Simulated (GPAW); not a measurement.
Entries from a set of simulations; values are calculated unless marked as measured.

```
! title: Work function of Bi2Te2S quintuple layer monolayer at several levels
! method: GPAW, PAW setups; slab in vacuum (and 2 further levels or steps)
! program: GPAW 26.7.0
! settings of one run: mode pw, cutoff 400 eV, PBE, k mesh (9, 9), fermi-dirac smearing, smearing width 0.05 eV, nbands 160, dipole on, probe 4.8 Å, vac 7 Å
! cost: 10 runs, 25 min in all on 1 thread of Intel Xeon at 2.60GHz (Ice Lake), shared host (the runs of this entry)
! notes: Work functions of a gapped slab move with the place of the Fermi level in the gap; over the runs without a planted fault the highest filled level on the mesh lies 5.37 (lcao) to 5.85 eV (vdW-DF2) under the upper vacuum level. The layer’s cell and atoms come from the relaxation; spin-orbit coupling and temperature are left out.
! work function, both faces (Fermi level placed in the gap by the smearing): 4.97 eV
! ionisation energy from the upper face (highest filled level on the mesh): 5.53 eV
! electron affinity from the upper face (lowest empty Kohn-Sham level on the mesh): 4.55 eV
! dipole along the normal: -2.5e-4 e Å, near the numerical noise
CELL_PARAMETERS angstrom
4.28450 0.00000 0.00000
-2.14225 3.71048 0.00000
0.00000 0.00000 21.08210
ATOMIC_POSITIONS crystal
Te 0.33333 0.66667 0.33204
Bi 0.66667 0.33333 0.41672
S 0.00000 0.00000 0.50000
Bi 0.33333 0.66667 0.58328
Te 0.66667 0.33333 0.66797
```

[Logs are printed without paths, hosts, clocks, repeated set-up lines and the standing remarks that a program may print on its own settings, such as how far it seeks lower states.]

[Hosts, paths, dates, database ids (printed as entryN), source tags and the programs' standing remarks are cut or masked in the printed files.]
